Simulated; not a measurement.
# BeBrF (built on the sites of a database entry of BaBrF), mode at Γ of 347.7i cm⁻¹, pattern of space group no. 31: energy from the parent against largest atomic shift, fitted and tested on a withheld row

System: BeBrF (built on the sites of a database entry of BaBrF), mode at Γ of 347.7i cm⁻¹, pattern of space group no. 31, 2 Be, 2 Br and 2 F in the cell. Cell as run: a = 3.244, b = 3.244, c = 8.278 Å, angles 90.0, 90.0, 90.0°, 6 atoms. From the study “BeBrF (built on the sites of a database entry of BaBrF): a soft mode frozen in”.

Method: DFT PBEsol, scalar-relativistic, plane waves, PAW. Settings shared by all rows: cutoff 420 eV. Each path keeps the symmetry of its pattern, so a lower phase may lie along a pattern not tried. The starting cell was built on a prototype and not taken from a measurement, so the phase need not exist.

Computed values, one withheld:

```tsv
largest atomic shift (Å)	energy from the parent (meV/atom)
0	0.00
0.04	-1.19
0.08	-4.71
0.14	-13.95
0.22	-31.95
0.32	?
0.45	-77.84
0.6	-38.94
```

Q: What energy from the parent should the row at largest atomic shift = 0.32 Å hold? Fit a suitable law to the other rows.

**Law.** Measured from the parent, where it is zero, the energy is expanded in even powers of the amplitude, as for a mode whose two signs are alike. In symbols, E = c2 u² + c4 u⁴ + c6 u⁶, with energy from the parent in meV/atom.

**Fit.** Least squares on 6 rows gives c2 = -747.702, c4 = 1816.74 and c6 = -111.822.

```tsv
largest atomic shift (Å)	computed	fit	computed − fit
0.04	-1.19	-1.192	0.002
0.08	-4.71	-4.711	0.001
0.14	-13.95	-13.958	0.008
0.22	-31.95	-31.946	-0.004
0.45	-77.84	-77.841	0.001
0.6	-38.94	-38.940	0.000
```

The quadratic term is negative, so the parent is unstable along this mode; the fit's minimum lies at u = 0.458 Å, 77.9 meV/atom down.

**Prediction.** At largest atomic shift = 0.32 Å the law predicts -57.635 meV/atom. The computed value is -57.67 meV/atom, 0.035 below the prediction (0.1 % of it). The row lies between fitted rows, so this is an interpolation. The miss is 9.3 times the rms residual of the fit, 0.004.

Wall times in the study that this comes from, which may hold more runs than are used here (BeBrF, 6 atoms, cutoff 420 eV), all on 8 threads of AMD EPYC 9R14 (Zen 4), shared host:

| run | level | k-mesh | q-mesh | runs | wall time |
| --- | --- | --- | --- | --- | --- |
| SCF | PBEsol | 6×6×4 | – | 1 | 0.39 s |
| cell relaxation | PBEsol | 6×6×4 | – | 1 | 8 s |
| cell relaxation | PBEsol | 8×8×4 | – | 3 | 3.5 s to 2.1 min each |
| SCF | PBEsol, spin-orbit | 8×8×4 | – | 1 | 2.3 s |
| DFPT phonons | PBEsol | 8×8×4 | – | 1 | 19 s |
| DFPT phonons | PBEsol | 8×8×4 | 4×4×2 | 1 | 2.1 min |
| SCF | PBEsol | 8×8×4 | – | 16 | 0.59 to 1.3 s each |
| cell relaxation | PBEsol | 4×4×4 | – | 1 | 10 s |
| DFPT phonons | PBEsol | 4×4×4 | – | 1 | 24 s |

[Logs are printed without paths, hosts, clocks, repeated set-up lines and the standing remarks that a program may print on its own settings, such as how far it seeks lower states.]

[Hosts, paths, dates, database ids (printed as entryN), source tags and the programs' standing remarks are cut or masked in the printed files.]
